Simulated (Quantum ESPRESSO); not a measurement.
# BeSi (Pm-3m): what a setting does to the phonons, part 3 of 8

Which settings are enough for the phonons of BeSi (Pm-3m)?

Quantum ESPRESSO 7.5; DFT LDA, scalar-relativistic, plane waves, JTH PAW pseudopotentials.

So far. Step 3 (Relaxing the cell and atoms): Little changed from the start: no atom moved by 0.005 Å and no cell edge by 0.1 %. Step 4 (Self-consistent run for the response): The cell stands at 0.0060 GPa, close enough for phonons. The relaxed cell has a = 2.796 Å (conventional setting).

The structure was built from a prototype and need not be the compound's stable phase.

## 12. Response at one wavevector, cutoff 40 Ry

It starts from a fresh copy of the ground state of step 11.

ph.in

```
phonons
&inputph
   prefix = 'x'
   outdir = './tmp'
   fildyn = 's.dyn'
   tr2_ph = 1.0d-18
   alpha_mix(1) = 0.4
   nmix_ph = 8
/
0.500000000000 0.000000000000 0.000000000000
```

Run with:

```
$ OMP_NUM_THREADS=1 mpirun -n 4 ph.x -nk 4 -in ph.in > ph.out
```

The log of the run:

```text
[banners, grids, parts of the stress and lines that vanish by symmetry left out]
[banner, memory and clock lines left out]
Program PHONON v.7.5

[...]
Exchange-correlation= PW
                           (   1   4   0   0   0   0   0)
[...]
kinetic-energy cutoff     =      40.0000  Ry
     charge density cutoff     =     200.0000  Ry
     Exchange-correlation= PW
                           (   1   4   0   0   0   0   0)
[...]
48 Sym. Ops., with inversion, found
[...]
number of k points=   392  Marzari-Vanderbilt smearing, width (Ry)=  0.0200
[...]
End of band structure calculation
[...]
the Fermi energy is    10.5855 ev
[...]
kinetic-energy cut-off    =      40.0000  Ry
     charge density cut-off    =     200.0000  Ry
     convergence threshold     =      1.0E-18
[...]
Exchange-correlation= PW
                           (   1   4   0   0   0   0   0)
[...]
Convergence has been achieved
     Representation #   2 modes #   2   3
[...]
End of self-consistent calculation
     Convergence has been achieved
     Representation #   3 mode #   4
[...]
End of self-consistent calculation
     Convergence has been achieved
     Representation #   4 modes #   5   6
[...]
End of self-consistent calculation
     Convergence has been achieved
[...]
q = (    0.500000000   0.000000000   0.000000000 )
[...]
freq (    1) =       5.487066 [THz] =     183.028820 [cm-1]
     freq (    2) =       5.487066 [THz] =     183.028820 [cm-1]
     freq (    3) =       7.890744 [THz] =     263.206878 [cm-1]
     freq (    4) =       9.106693 [THz] =     303.766580 [cm-1]
     freq (    5) =       9.557579 [THz] =     318.806503 [cm-1]
     freq (    6) =       9.557579 [THz] =     318.806503 [cm-1]
[...]
Mode symmetry, D_4h(4/mmm) point group:
     freq (   1-   2) =        183.0  [cm-1]   --> E_g  X_5  M_5
     freq (   3-   3) =        263.2  [cm-1]   --> A_1g X_1  M_1
     freq (   4-   4) =        303.8  [cm-1]   --> A_2u X_4' M_4'
     freq (   5-   6) =        318.8  [cm-1]   --> E_u  X_5' M_5'
```

Run time: 50 s. Hardware: 4 MPI ranks of Arm Neoverse V1, shared host; 3.3 min of CPU time.

The highest mode lies at 318.8 cm⁻¹, +0.0 from the run before, and the lowest at 183.0 cm⁻¹.

## 13. Response at one wavevector, cutoff 50 Ry

It starts from a fresh copy of the ground state of step 4.

ph.in is that of step 12.

The log of the run:

```text
[banners, grids, parts of the stress and lines that vanish by symmetry left out]
[banner, memory and clock lines left out]
Program PHONON v.7.5

[...]
Exchange-correlation= PW
                           (   1   4   0   0   0   0   0)
[...]
kinetic-energy cutoff     =      50.0000  Ry
     charge density cutoff     =     250.0000  Ry
     Exchange-correlation= PW
                           (   1   4   0   0   0   0   0)
[...]
48 Sym. Ops., with inversion, found
[...]
number of k points=   392  Marzari-Vanderbilt smearing, width (Ry)=  0.0200
[...]
End of band structure calculation
[...]
the Fermi energy is    10.5852 ev
[...]
kinetic-energy cut-off    =      50.0000  Ry
     charge density cut-off    =     250.0000  Ry
     convergence threshold     =      1.0E-18
[...]
Exchange-correlation= PW
                           (   1   4   0   0   0   0   0)
[...]
Convergence has been achieved
     Representation #   2 modes #   2   3
[...]
End of self-consistent calculation
     Convergence has been achieved
     Representation #   3 mode #   4
[...]
End of self-consistent calculation
     Convergence has been achieved
     Representation #   4 modes #   5   6
[...]
End of self-consistent calculation
     Convergence has been achieved
[...]
q = (    0.500000000   0.000000000   0.000000000 )
[...]
freq (    1) =       5.487751 [THz] =     183.051674 [cm-1]
     freq (    2) =       5.487751 [THz] =     183.051674 [cm-1]
     freq (    3) =       7.889374 [THz] =     263.161201 [cm-1]
     freq (    4) =       9.109942 [THz] =     303.874965 [cm-1]
     freq (    5) =       9.564429 [THz] =     319.034998 [cm-1]
     freq (    6) =       9.564429 [THz] =     319.034998 [cm-1]
[...]
Mode symmetry, D_4h(4/mmm) point group:
     freq (   1-   2) =        183.1  [cm-1]   --> E_g  X_5  M_5
     freq (   3-   3) =        263.2  [cm-1]   --> A_1g X_1  M_1
     freq (   4-   4) =        303.9  [cm-1]   --> A_2u X_4' M_4'
     freq (   5-   6) =        319.0  [cm-1]   --> E_u  X_5' M_5'
```

The job ended after 57 s (4 MPI ranks).

The highest mode lies at 319.0 cm⁻¹, +0.2 from the run before, and the lowest at 183.1 cm⁻¹.

## 14. Ground state, cutoff 62 Ry

scf.in

```
&control
   calculation = 'scf'
   prefix = 'x'
   outdir = './tmp'
   pseudo_dir = './pseudo'
   tprnfor = .true.
   tstress = .true.
/
&system
   ibrav = 1
   celldm(1) = 5.28302518
   nat = 2
   ntyp = 2
   ecutwfc = 62.0
   ecutrho = 310.0
   occupations = 'smearing'
   smearing = 'mv'
   degauss = 0.02
/
&electrons
   conv_thr = 1.0d-12
   mixing_beta = 0.7
   electron_maxstep = 100
/
ATOMIC_SPECIES
 Be      9.0122  Be.upf
 Si     28.0850  Si.upf
ATOMIC_POSITIONS crystal
 Be     0.000000000   0.000000000   0.000000000
 Si     0.500000000   0.500000000   0.500000000
K_POINTS automatic
 12 12 12 0 0 0
```

Run with:

```
$ OMP_NUM_THREADS=1 mpirun -n 4 pw.x -nk 4 -in scf.in > scf.out
```

The log of the run:

```text
[banners, grids, parts of the stress and lines that vanish by symmetry left out]
[banner, memory and clock lines left out]
Program PWSCF v.7.5

[...]
kinetic-energy cutoff     =      62.0000  Ry
     charge density cutoff     =     310.0000  Ry
     scf convergence threshold =      1.0E-12
[...]
Exchange-correlation= SLA PW NOGX NOGC
                           (   1   4   0   0   0   0   0)
[...]
48 Sym. Ops., with inversion, found
[...]
number of k points=    84  Marzari-Vanderbilt smearing, width (Ry)=  0.0200
[...]
End of self-consistent calculation
[...]
the Fermi energy is    10.5850 ev
!    total energy              =     -73.78178814 Ry
[...]
convergence has been achieved in   8 iterations
[...]
atom    1 type  1   force =     0.00000000    0.00000000    0.00000000
     atom    2 type  2   force =     0.00000000    0.00000000    0.00000000
     Total force =     0.000000     Total SCF correction =     0.000000
[...]
total   stress  (Ry/bohr**3)                   (kbar)     P=        0.97
[...]
XML data file, charge density, pseudopotentials, collected wavefunctions
```

Wall time 5.1 s (4 MPI ranks); 20 s of CPU time.

## 15. Response at one wavevector, cutoff 62 Ry

It starts from a fresh copy of the ground state of step 14.

ph.in is that of step 13.

Run with:

```
$ OMP_NUM_THREADS=1 mpirun -n 4 ph.x -nk 4 -in ph.in > ph.out
```

The log of the run:

```text
[banners, grids, parts of the stress and lines that vanish by symmetry left out]
[banner, memory and clock lines left out]
Program PHONON v.7.5

[...]
Exchange-correlation= PW
                           (   1   4   0   0   0   0   0)
[...]
kinetic-energy cutoff     =      62.0000  Ry
     charge density cutoff     =     310.0000  Ry
     Exchange-correlation= PW
                           (   1   4   0   0   0   0   0)
[...]
48 Sym. Ops., with inversion, found
[...]
number of k points=   392  Marzari-Vanderbilt smearing, width (Ry)=  0.0200
[...]
End of band structure calculation
[...]
the Fermi energy is    10.5850 ev
[...]
kinetic-energy cut-off    =      62.0000  Ry
     charge density cut-off    =     310.0000  Ry
     convergence threshold     =      1.0E-18
[...]
Exchange-correlation= PW
                           (   1   4   0   0   0   0   0)
[...]
Convergence has been achieved
     Representation #   2 modes #   2   3
[...]
End of self-consistent calculation
     Convergence has been achieved
     Representation #   3 mode #   4
[...]
End of self-consistent calculation
     Convergence has been achieved
     Representation #   4 modes #   5   6
[...]
End of self-consistent calculation
     Convergence has been achieved
[...]
q = (    0.500000000   0.000000000   0.000000000 )
[...]
freq (    1) =       5.488361 [THz] =     183.072001 [cm-1]
     freq (    2) =       5.488361 [THz] =     183.072001 [cm-1]
     freq (    3) =       7.891687 [THz] =     263.238345 [cm-1]
     freq (    4) =       9.111959 [THz] =     303.942244 [cm-1]
     freq (    5) =       9.569168 [THz] =     319.193095 [cm-1]
     freq (    6) =       9.569168 [THz] =     319.193095 [cm-1]
[...]
Mode symmetry, D_4h(4/mmm) point group:
     freq (   1-   2) =        183.1  [cm-1]   --> E_g  X_5  M_5
     freq (   3-   3) =        263.2  [cm-1]   --> A_1g X_1  M_1
     freq (   4-   4) =        303.9  [cm-1]   --> A_2u X_4' M_4'
     freq (   5-   6) =        319.2  [cm-1]   --> E_u  X_5' M_5'
```

Wall time 90 s (4 MPI ranks).

The highest mode lies at 319.2 cm⁻¹, +0.2 from the run before, and the lowest at 183.1 cm⁻¹.

## 16. The series together: ecutwfc

No sum rule. Series, by row:

```
ecutwfc (Ry)  mode 1 (cm⁻¹)  mode 2 (cm⁻¹)  mode 3 (cm⁻¹)  mode 4 (cm⁻¹)  mode 5 (cm⁻¹)  mode 6 (cm⁻¹)  pressure (GPa)  CPU time (s)
          18          188.4          188.4            270          288.3          314.3          314.3          -83.13          49.4
          25          183.5          183.5          263.9          306.1          319.7          319.7          -14.51         113.4
          32            183            183          263.1          303.4          318.8          318.8           -1.43          89.8
          40            183            183          263.2          303.8          318.8          318.8            0.25         210.4
          50          183.1          183.1          263.2          303.9            319            319            0.01         238.6
          62          183.1          183.1          263.2          303.9          319.2          319.2             0.1         380.3
```

Shifts of the modes along the series. Frequency less that of the tightest run against ecutwfc:

```
ecutwfc (Ry)  mode 1 (cm⁻¹)  mode 3 (cm⁻¹)  mode 4 (cm⁻¹)  mode 5 (cm⁻¹)
        18.0           5.34           6.74          -15.6          -4.92
        25.0           0.41           0.62           2.19           0.55
        32.0          -0.08           -0.1          -0.52          -0.42
        40.0          -0.04          -0.03          -0.17          -0.38
        50.0          -0.02          -0.08          -0.07          -0.16
        62.0              0              0              0              0
```

The modes lie up to 15.6 cm⁻¹ from the reference run of the series, and 0.16 cm⁻¹ in the run next to it.

## 17. Ground state, k mesh 2×2×2

scf.in: that of step 14 with these lines changed.

```diff
@@ -13,4 +13,4 @@
    ntyp = 2
-   ecutwfc = 62.0
-   ecutrho = 310.0
+   ecutwfc = 50.0
+   ecutrho = 250.0
    occupations = 'smearing'
@@ -31,2 +31,2 @@
 K_POINTS automatic
- 12 12 12 0 0 0
+ 2 2 2 0 0 0
```

Run with:

```
$ OMP_NUM_THREADS=1 mpirun -n 4 pw.x -nk 4 -in scf.in > scf.out
```

The log of the run:

```text
[banners, grids, parts of the stress and lines that vanish by symmetry left out]
[banner, memory and clock lines left out]
Program PWSCF v.7.5

[...]
kinetic-energy cutoff     =      50.0000  Ry
     charge density cutoff     =     250.0000  Ry
     scf convergence threshold =      1.0E-12
[...]
Exchange-correlation= SLA PW NOGX NOGC
                           (   1   4   0   0   0   0   0)
[...]
48 Sym. Ops., with inversion, found
[...]
number of k points=     4  Marzari-Vanderbilt smearing, width (Ry)=  0.0200
[...]
End of self-consistent calculation
[...]
the Fermi energy is     9.2748 ev
!    total energy              =     -73.87539887 Ry
[...]
convergence has been achieved in  10 iterations
[...]
atom    1 type  1   force =     0.00000000    0.00000000    0.00000000
     atom    2 type  2   force =     0.00000000    0.00000000    0.00000000
     Total force =     0.000000     Total SCF correction =     0.000000
[...]
total   stress  (Ry/bohr**3)                   (kbar)     P=      -48.51
[...]
XML data file, charge density, pseudopotentials, collected wavefunctions
```

Run time: 1.2 s. Hardware: 4 MPI ranks.

## 18. Response at one wavevector, k mesh 2×2×2

The response is a sum over the zone, so the k mesh is scanned at a fixed cell.

It starts from a fresh copy of the ground state of step 17.

ph.in is that of step 15.

Run with:

```
$ OMP_NUM_THREADS=1 mpirun -n 4 ph.x -nk 4 -in ph.in > ph.out
```

The log of the run:

```text
[banners, grids, parts of the stress and lines that vanish by symmetry left out]
[banner, memory and clock lines left out]
Program PHONON v.7.5

[...]
Exchange-correlation= PW
                           (   1   4   0   0   0   0   0)
[...]
kinetic-energy cutoff     =      50.0000  Ry
     charge density cutoff     =     250.0000  Ry
     Exchange-correlation= PW
                           (   1   4   0   0   0   0   0)
[...]
48 Sym. Ops., with inversion, found
[...]
number of k points=    12  Marzari-Vanderbilt smearing, width (Ry)=  0.0200
[...]
End of band structure calculation
[...]
the Fermi energy is     9.2748 ev
[...]
kinetic-energy cut-off    =      50.0000  Ry
     charge density cut-off    =     250.0000  Ry
     convergence threshold     =      1.0E-18
[...]
Exchange-correlation= PW
                           (   1   4   0   0   0   0   0)
[...]
Convergence has been achieved
     Representation #   2 modes #   2   3
[...]
End of self-consistent calculation
     Convergence has been achieved
     Representation #   3 mode #   4
[...]
End of self-consistent calculation
     Convergence has been achieved
     Representation #   4 modes #   5   6
[...]
End of self-consistent calculation
     Convergence has been achieved
[...]
q = (    0.500000000   0.000000000   0.000000000 )
[...]
freq (    1) =       8.147696 [THz] =     271.777873 [cm-1]
     freq (    2) =       8.147696 [THz] =     271.777873 [cm-1]
     freq (    3) =       8.349914 [THz] =     278.523164 [cm-1]
     freq (    4) =       8.349914 [THz] =     278.523164 [cm-1]
     freq (    5) =       9.521135 [THz] =     317.590893 [cm-1]
     freq (    6) =      12.614985 [THz] =     420.790614 [cm-1]
[...]
Mode symmetry, D_4h(4/mmm) point group:
     freq (   1-   2) =        271.8  [cm-1]   --> E_g  X_5  M_5
     freq (   3-   4) =        278.5  [cm-1]   --> E_u  X_5' M_5'
     freq (   5-   5) =        317.6  [cm-1]   --> A_2u X_4' M_4'
     freq (   6-   6) =        420.8  [cm-1]   --> A_1g X_1  M_1
```

Elapsed: 5.2 s, on 4 MPI ranks; 20 s of CPU time.

## 19. Ground state, k mesh 4×4×4

scf.in: that of step 17 with these lines changed.

```diff
@@ -31,2 +31,2 @@
 K_POINTS automatic
- 2 2 2 0 0 0
+ 4 4 4 0 0 0
```

Run with:

```
$ OMP_NUM_THREADS=1 mpirun -n 4 pw.x -nk 4 -in scf.in > scf.out
```

The log of the run:

```text
[banners, grids, parts of the stress and lines that vanish by symmetry left out]
[banner, memory and clock lines left out]
Program PWSCF v.7.5

[...]
kinetic-energy cutoff     =      50.0000  Ry
     charge density cutoff     =     250.0000  Ry
     scf convergence threshold =      1.0E-12
[...]
Exchange-correlation= SLA PW NOGX NOGC
                           (   1   4   0   0   0   0   0)
[...]
48 Sym. Ops., with inversion, found
[...]
number of k points=    10  Marzari-Vanderbilt smearing, width (Ry)=  0.0200
[...]
End of self-consistent calculation
[...]
the Fermi energy is    10.7150 ev
!    total energy              =     -73.78116244 Ry
[...]
convergence has been achieved in   7 iterations
[...]
atom    1 type  1   force =     0.00000000    0.00000000    0.00000000
     atom    2 type  2   force =     0.00000000    0.00000000    0.00000000
     Total force =     0.000000     Total SCF correction =     0.000000
[...]
total   stress  (Ry/bohr**3)                   (kbar)     P=       60.00
[...]
XML data file, charge density, pseudopotentials, collected wavefunctions
```

It took 1.3 s on 4 MPI ranks.

## 20. Response at one wavevector, k mesh 4×4×4

It starts from a fresh copy of the ground state of step 19.

ph.in is that of step 18.

Run with:

```
$ OMP_NUM_THREADS=1 mpirun -n 4 ph.x -nk 4 -in ph.in > ph.out
```

The log of the run:

```text
[banners, grids, parts of the stress and lines that vanish by symmetry left out]
[banner, memory and clock lines left out]
Program PHONON v.7.5

[...]
Exchange-correlation= PW
                           (   1   4   0   0   0   0   0)
[...]
kinetic-energy cutoff     =      50.0000  Ry
     charge density cutoff     =     250.0000  Ry
     Exchange-correlation= PW
                           (   1   4   0   0   0   0   0)
[...]
48 Sym. Ops., with inversion, found
[...]
number of k points=    36  Marzari-Vanderbilt smearing, width (Ry)=  0.0200
[...]
End of band structure calculation
[...]
the Fermi energy is    10.7150 ev
[...]
kinetic-energy cut-off    =      50.0000  Ry
     charge density cut-off    =     250.0000  Ry
     convergence threshold     =      1.0E-18
[...]
Exchange-correlation= PW
                           (   1   4   0   0   0   0   0)
[...]
Convergence has been achieved
     Representation #   2 modes #   2   3
[...]
End of self-consistent calculation
     Convergence has been achieved
     Representation #   3 mode #   4
[...]
End of self-consistent calculation
     Convergence has been achieved
     Representation #   4 modes #   5   6
[...]
End of self-consistent calculation
     Convergence has been achieved
[...]
q = (    0.500000000   0.000000000   0.000000000 )
[...]
freq (    1) =       6.379635 [THz] =     212.801725 [cm-1]
     freq (    2) =       6.379635 [THz] =     212.801725 [cm-1]
     freq (    3) =       6.746199 [THz] =     225.028975 [cm-1]
     freq (    4) =       8.606205 [THz] =     287.072111 [cm-1]
     freq (    5) =       8.606205 [THz] =     287.072111 [cm-1]
     freq (    6) =      12.177675 [THz] =     406.203520 [cm-1]
[...]
Mode symmetry, D_4h(4/mmm) point group:
     freq (   1-   2) =        212.8  [cm-1]   --> E_g  X_5  M_5
     freq (   3-   3) =        225.0  [cm-1]   --> A_1g X_1  M_1
     freq (   4-   5) =        287.1  [cm-1]   --> E_u  X_5' M_5'
     freq (   6-   6) =        406.2  [cm-1]   --> A_2u X_4' M_4'
```

The job ended after 8.2 s (4 MPI ranks).

## 21. Ground state, k mesh 6×6×6

scf.in: that of step 19 with these lines changed.

```diff
@@ -31,2 +31,2 @@
 K_POINTS automatic
- 4 4 4 0 0 0
+ 6 6 6 0 0 0
```

Run with:

```
$ OMP_NUM_THREADS=1 mpirun -n 4 pw.x -nk 4 -in scf.in > scf.out
```

The log of the run:

```text
[banners, grids, parts of the stress and lines that vanish by symmetry left out]
[banner, memory and clock lines left out]
Program PWSCF v.7.5

[...]
kinetic-energy cutoff     =      50.0000  Ry
     charge density cutoff     =     250.0000  Ry
     scf convergence threshold =      1.0E-12
[...]
Exchange-correlation= SLA PW NOGX NOGC
                           (   1   4   0   0   0   0   0)
[...]
48 Sym. Ops., with inversion, found
[...]
number of k points=    20  Marzari-Vanderbilt smearing, width (Ry)=  0.0200
[...]
End of self-consistent calculation
[...]
the Fermi energy is    10.3702 ev
!    total energy              =     -73.77637685 Ry
[...]
convergence has been achieved in   8 iterations
[...]
atom    1 type  1   force =     0.00000000    0.00000000    0.00000000
     atom    2 type  2   force =     0.00000000    0.00000000    0.00000000
     Total force =     0.000000     Total SCF correction =     0.000000
[...]
total   stress  (Ry/bohr**3)                   (kbar)     P=       -5.30
[...]
XML data file, charge density, pseudopotentials, collected wavefunctions
```

Wall time 1.5 s (4 MPI ranks).

(Part 3 of 8 ends here.)

[Host names and launcher messages were left out of these logs when they were recorded.]

[Logs are printed without paths, hosts, clocks, repeated set-up lines and the standing remarks that a program may print on its own settings, such as how far it seeks lower states.]

[Hosts, paths, dates, database ids (printed as entryN), source tags and the programs' standing remarks are cut or masked in the printed files.]
